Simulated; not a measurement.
## LuSb (honeycomb monolayer): band edges against the vacuum level

Wanted: ionisation potential and electron affinity of LuSb (honeycomb monolayer) from density functionals and G0W0.

Program: an electronic-structure code. Level of theory: density functionals and G0W0, plane waves, PAW, Coulomb interaction cut off across the vacuum. Results are calculated unless marked as measured.

This is a report of a sequence of runs, with most program output left out.

In doubt: one-shot GW on d or f shells is unsure (steps 6, 7, 8, 9), so the values of those runs are not to be relied on.

## (1) The structure

The cell holds 2 atoms: 1 Lu and 1 Sb. Cell: a = 4.979 Å, b = 4.979 Å, c = 23.200 Å, α = 90.0°, β = 90.0°, γ = 120.0°. Vacuum lies along c.

The structure was relaxed with PBE. The runs that relaxed it are not among those shown. Spin-orbit coupling is left out unless a step names it. The default PAW set here is soft_2. Its files were made with PBE. The Coulomb interaction is cut off across the vacuum.

## (2) PBE, 6×6×1 mesh

Levels along a band path, at the cheap level, show where the edges lie and whether the meshes to come will hold them.

This step: DFT, PBE, plane waves, PAW.

The input, input.yaml:

```yaml
crystal:
  lattice:
    - [4.9792884768, 0.0, 0.0]
    - [-2.4896442384, 4.3121903137, 0.0]
    - [0.0, 0.0, 23.2]
  atoms:
    - { symbol: Lu, position: [0.3333333333, 0.6666666667, 0.4998709383] }
    - { symbol: Sb, position: [0.6666666667, 0.3333333333, 0.5001290617] }
  periodic: [true, true, false]
kpoints:
  mp_grid: { grid: [6, 6, 1] }
  band_path:
    path:
      - [0, 0, 0]
      - [0.5, 0, 0]
      - [0.3333333333333, 0.3333333333333, 0]
      - [0, 0, 0]
    npoints: 10
hamiltonian:
  xc: pbe
scf:
  occupations: { method: fermi_dirac, width: 0.02 }
  n_extra_bands: 4
output:
  eigenvalues: true
  forces: true
  stress: true
  write_density: true
  write_potential: true
  elf: true
  volumetric_format: npy
```

The run is started by

```bash
> dft run input.yaml --threads 4 --pin off --max-ram 13824MiB --backend cpu --events-out ev --progress --plain --runs-dir out
```

Elapsed: 6.3 s, on 4 threads of Arm Neoverse V1, shared host; peak memory 0.78 GiB; 24 s of CPU time.

Numbers from this step:

```
filled bands                    : 20
gap                             : 1.657 eV
valence top at                  : M
conduction bottom at            : Γ
least direct gap                : 1.756 eV
cell height                     : 23.2 Å
thickness between outer atoms   : 0.005988 Å
ionisation potential (top face) : 4.874 eV
electron affinity (top face)    : 3.218 eV
```

The gap is indirect, with the least direct gap 0.10 eV higher.

Planar mean of the electrostatic potential energy against height above the sheet's middle:

| height above the sheet's middle (Å) | planar mean of the electrostatic potential energy (eV) |
| --- | --- |
| -6.96 | -0.00872 |
| -6.53 | -0.00872 |
| -6.24 | -0.00873 |
| -5.80 | -0.00877 |
| -5.51 | -0.00883 |
| -5.08 | -0.00903 |
| -4.64 | -0.00962 |
| -4.35 | -0.0105 |
| -3.92 | -0.0138 |
| -3.62 | -0.0189 |
| -3.19 | -0.0371 |
| -2.75 | -0.0873 |
| -2.46 | -0.163 |
| -2.03 | -0.431 |
| -1.74 | -0.829 |
| -1.30 | -2.20 |
| -0.87 | -6.05 |
| -0.58 | -10.5 |
| -0.14 | -15.5 |
| 0.14 | -15.4 |
| 0.58 | -10.5 |
| 0.87 | -6.03 |
| 1.30 | -2.19 |
| 1.74 | -0.811 |
| 2.03 | -0.412 |
| 2.46 | -0.145 |
| 2.75 | -0.0694 |
| 3.19 | -0.0194 |
| 3.62 | -0.00133 |
| 3.92 | 0.00368 |
| 4.35 | 0.00692 |
| 4.64 | 0.00782 |
| 5.08 | 0.00840 |
| 5.51 | 0.00860 |
| 5.80 | 0.00865 |
| 6.24 | 0.00869 |
| 6.53 | 0.00870 |
| 6.96 | 0.00871 |

## (3) r2SCAN, 6×6×1 mesh

The meta-GGA depends on the orbitals through the kinetic-energy density, which usually opens the gap somewhat.

This step: DFT, r2SCAN, plane waves, PAW.

The input, input.yaml:

```yaml
crystal:
  lattice:
    - [4.9792884768, 0.0, 0.0]
    - [-2.4896442384, 4.3121903137, 0.0]
    - [0.0, 0.0, 23.2]
  atoms:
    - { symbol: Lu, position: [0.3333333333, 0.6666666667, 0.4998709383] }
    - { symbol: Sb, position: [0.6666666667, 0.3333333333, 0.5001290617] }
  periodic: [true, true, false]
kpoints:
  mp_grid: { grid: [6, 6, 1] }
  band_path:
    path: [[0.0, 0.0, 0.0], [0.5, 0.0, 0.0], [0.3333333333, 0.3333333333, 0.0]]
    npoints: 1
hamiltonian:
  xc: r2scan
scf:
  occupations: { method: fixed }
  n_extra_bands: 4
output:
  eigenvalues: true
  forces: true
  stress: true
```

Run time: 9.3 s. Hardware: 4 threads; peak memory 1.7 GiB.

Numbers from this step:

```
gap                             : 2.120 eV
valence top at                  : K
conduction bottom at            : Γ
least direct gap                : 2.222 eV
cell height                     : 23.2 Å
thickness between outer atoms   : 0.005988 Å
ionisation potential (top face) : 5.085 eV
electron affinity (top face)    : 2.965 eV
```

The gap stands +0.46 eV against PBE, and the valence top moves to (0.333, 0.333, 0.000).

## (4) HSE06, 3×3×1 mesh

HSE06 mixes in a quarter of exact exchange at short range. Exchange couples all pairs of k points, which makes a full band path dear, so levels are read on the mesh and at chosen points.

This step: DFT, HSE06, plane waves, PAW.

input.yaml: that of step 3 with these lines changed.

```diff
@@ -10,3 +10,3 @@
 kpoints:
-  mp_grid: { grid: [6, 6, 1] }
+  mp_grid: { grid: [3, 3, 1] }
   band_path:
@@ -15,3 +15,3 @@
 hamiltonian:
-  xc: r2scan
+  xc: hse06
 scf:
@@ -19,5 +19,8 @@
   n_extra_bands: 4
+  convergence: { dr2_threshold: 1.0e-10 }
 output:
   eigenvalues: true
-  forces: true
-  stress: true
+  write_density: true
+  write_potential: true
+  elf: true
+  volumetric_format: npy
```

The job ended after 45 s (4 threads; peak memory 1.4 GiB).

Numbers from this step:

- gap: 2.408 eV
- valence top at: K
- conduction bottom at: Γ
- least direct gap: 2.547 eV
- ionisation potential (top face): 5.255 eV
- electron affinity (top face): 2.848 eV

The gap stands +0.75 eV against PBE, and the valence top moves to (0.333, 0.333, 0.000).

## (5) PBE0, 3×3×1 mesh

PBE0 keeps its quarter of exact exchange at all distances, which suits crystals with ε∞ near 4 best.

This step: DFT, PBE0, plane waves, PAW.

input.yaml: that of step 4 with these lines changed.

```diff
@@ -15,3 +15,3 @@
 hamiltonian:
-  xc: hse06
+  xc: pbe0
 scf:
@@ -19,8 +19,3 @@
   n_extra_bands: 4
-  convergence: { dr2_threshold: 1.0e-10 }
 output:
   eigenvalues: true
-  write_density: true
-  write_potential: true
-  elf: true
-  volumetric_format: npy
```

Elapsed: 45 s, on 4 threads; peak memory 1.4 GiB; 2.7 min of CPU time.

Numbers from this step:

```
gap                             : 3.121 eV
valence top at                  : K
conduction bottom at            : Γ
least direct gap                : 3.271 eV
ionisation potential (top face) : 5.625 eV
electron affinity (top face)    : 2.504 eV
```

The gap stands +1.46 eV against PBE, and the valence top moves to (0.333, 0.333, 0.000).

## (6) G0W0@PBE, 128 bands, 3×3×1 mesh

G0W0 replaces the xc potential by the self-energy, built once from these orbitals. Only a window of levels is corrected, while the sums run over the empty bands that the input names.

This step: G0W0 on PBE, plane waves, PAW.

input.yaml: that of step 5 with these lines changed.

```diff
@@ -11,11 +11,11 @@
   mp_grid: { grid: [3, 3, 1] }
-  band_path:
-    path: [[0.0, 0.0, 0.0], [0.5, 0.0, 0.0], [0.3333333333, 0.3333333333, 0.0]]
-    npoints: 1
 hamiltonian:
-  xc: pbe0
+  xc: pbe
 scf:
   occupations: { method: fixed }
-  n_extra_bands: 4
-output:
-  eigenvalues: true
+gw:
+  n_empty_bands: 108
+  ecut_chi: 21.0
+  qp_bands: [v2, c2]
+  qp_kpoints: band_edges
+  screening: { model: contour_deformation }
```

Wall time 10 s (4 threads); peak memory 1.1 GiB.

Numbers from this step:

- bands summed: 128
- plane waves in the screening matrix: 95
- G0W0 gap on the mesh: 2.876 eV
- k of the valence top: 0, 0.3333, 0
- k of the conduction bottom: 0, 0, 0
- starting gap on the mesh: 1.688 eV
- least direct G0W0 gap on the computed points: 3.157 eV

The gap on the mesh goes from 1.69 eV to 2.88 eV, a correction of +1.19 eV, though a band edge has moved to another state. The start differs from the 1.66 eV found before because this mesh misses an edge.

## (7) G0W0@PBE, 327 bands, 3×3×1 mesh

Another rung: the empty bands reach about as high as the screening cutoff, so the two stay in balance.

input.yaml: that of step 6 with these lines changed.

```diff
@@ -16,4 +16,4 @@
 gw:
-  n_empty_bands: 108
-  ecut_chi: 21.0
+  n_empty_bands: 307
+  ecut_chi: 42.0
   qp_bands: [v2, c2]
```

It took 45 s on 4 threads; peak memory 2.8 GiB.

This step gave:

```
bands summed                                 : 327
plane waves in the screening matrix          : 319
G0W0 gap on the mesh                         : 3.025 eV
k of the valence top                         : 0.3333, 0.3333, 0
k of the conduction bottom                   : 0, 0, 0
starting gap on the mesh                     : 1.688 eV
least direct G0W0 gap on the computed points : 3.250 eV
```

Against the run with 3×3×1 mesh, 108 empty bands, screening to 21 eV, the gap moves by +0.15 eV.

## (8) G0W0@PBE, 682 bands, 3×3×1 mesh

input.yaml: that of step 7 with these lines changed.

```diff
@@ -15,5 +15,6 @@
   occupations: { method: fixed }
+  convergence: { dr2_threshold: 1.0e-10 }
 gw:
-  n_empty_bands: 307
-  ecut_chi: 42.0
+  n_empty_bands: 662
+  ecut_chi: 70.0
   qp_bands: [v2, c2]
```

Run time: 2.8 min. Hardware: 4 threads; peak memory 6.4 GiB; 11 min of CPU time.

Numbers from this step:

* bands summed: 682
* plane waves in the screening matrix: 649
* G0W0 gap on the mesh: 3.113 eV
* k of the valence top: 0.3333, 0.3333, 0
* k of the conduction bottom: 0, 0, 0
* starting gap on the mesh: 1.688 eV
* least direct G0W0 gap on the computed points: 3.310 eV

Against the run with 3×3×1 mesh, 307 empty bands, screening to 42 eV, the gap moves by +0.09 eV.

## (9) G0W0@PBE, 1237 bands, 3×3×1 mesh

input.yaml: that of step 8 with these lines changed.

```diff
@@ -15,6 +15,5 @@
   occupations: { method: fixed }
-  convergence: { dr2_threshold: 1.0e-10 }
 gw:
-  n_empty_bands: 662
-  ecut_chi: 70.0
+  n_empty_bands: 1217
+  ecut_chi: 105.0
   qp_bands: [v2, c2]
```

Wall time 10 min (4 threads); peak memory 10 GiB; 35 min of CPU time.

Numbers from this step:

* bands summed: 1237
* plane waves in the screening matrix: 1173
* G0W0 gap on the mesh: 3.148 eV
* k of the valence top: 0.3333, 0.3333, 0
* k of the conduction bottom: 0, 0, 0
* starting gap on the mesh: 1.688 eV
* least direct G0W0 gap on the computed points: 3.330 eV

Against the run with 3×3×1 mesh, 662 empty bands, screening to 70 eV, the gap moves by +0.03 eV.

## (10) Edges on one scale

Energies in eV below the vacuum level of the top face. Times are wall times on 4 threads of Arm Neoverse V1, shared host, good to a factor of about two.

| level | mesh | ionisation potential | electron affinity | difference | time |
| --- | --- | --- | --- | --- | --- |
| PBE | 6×6×1 | 4.87 | 3.22 | 1.66 | 6.3 s |
| r2SCAN | 6×6×1 | 5.08 | 2.96 | 2.12 | 9.3 s |
| HSE06 | 3×3×1 | 5.26 | 2.85 | 2.41 | 45 s |
| PBE0 | 3×3×1 | 5.63 | 2.50 | 3.12 | 45 s |
| G0W0@PBE, 128 bands | 3×3×1 | 5.36 | 2.48 | 2.88 | 10 s |
| G0W0@PBE, 327 bands | 3×3×1 | 5.62 | 2.59 | 3.03 | 45 s |
| G0W0@PBE, 682 bands | 3×3×1 | 5.78 | 2.66 | 3.11 | 2.8 min |
| G0W0@PBE, 1237 bands | 3×3×1 | 5.86 | 2.71 | 3.15 | 10 min |

## (11) Outcome

```
PBE                                            : IP 4.87 eV, EA 3.22 eV
r2SCAN                                         : IP 5.08 eV, EA 2.96 eV
HSE06                                          : IP 5.26 eV, EA 2.85 eV
PBE0                                           : IP 5.63 eV, EA 2.50 eV
G0W0@PBE, 1237 bands (short of the band limit) : IP 5.86 eV, EA 2.71 eV
estimated G0W0 limit                           : IP 5.97 eV, EA 2.78 eV
known limits                                   : not at the basis limit; coarse mesh for a sheet; no spin-orbit coupling
```

What this shows: From 128 to 1237 bands the ionisation potential grows by +0.50 eV while the gap changes by +0.27 eV. A line in one over the bands estimates limits of 5.97 eV and 2.78 eV; the pair below gives 5.92 eV for the first. The 3×3×1 mesh misses a band edge: over a band path and the mesh of a run apart the PBE gap is 1.66 eV, so the G0W0 gap over the zone may lie about 0.03 eV below its value on the mesh. Absolute G0W0 levels, the valence edge above all, usually converge more slowly with bands than the gap, and all values hold for this one mesh. The mesh in the plane is coarse for a sheet; gap and any exciton binding can still move on denser ones. The many-body steps are scalar-relativistic: spin-orbit coupling is not in them.

[Paths, hosts, dates, memory and timing lines, banners, echoed tables and standing remarks are left out of the program output.]

[Logs are printed without paths, hosts, clocks, repeated set-up lines and the standing remarks that a program may print on its own settings, such as how far it seeks lower states.]

[Runs of the session that timed out or met a known fault of the program may be left out.]

[Cells called generated may have been cut or substituted from an entry of the Crystallography Open Database or the Materials Project.]

[Hosts, paths, dates, database ids (printed as entryN), source tags and the programs' standing remarks are cut or masked in the printed files.]
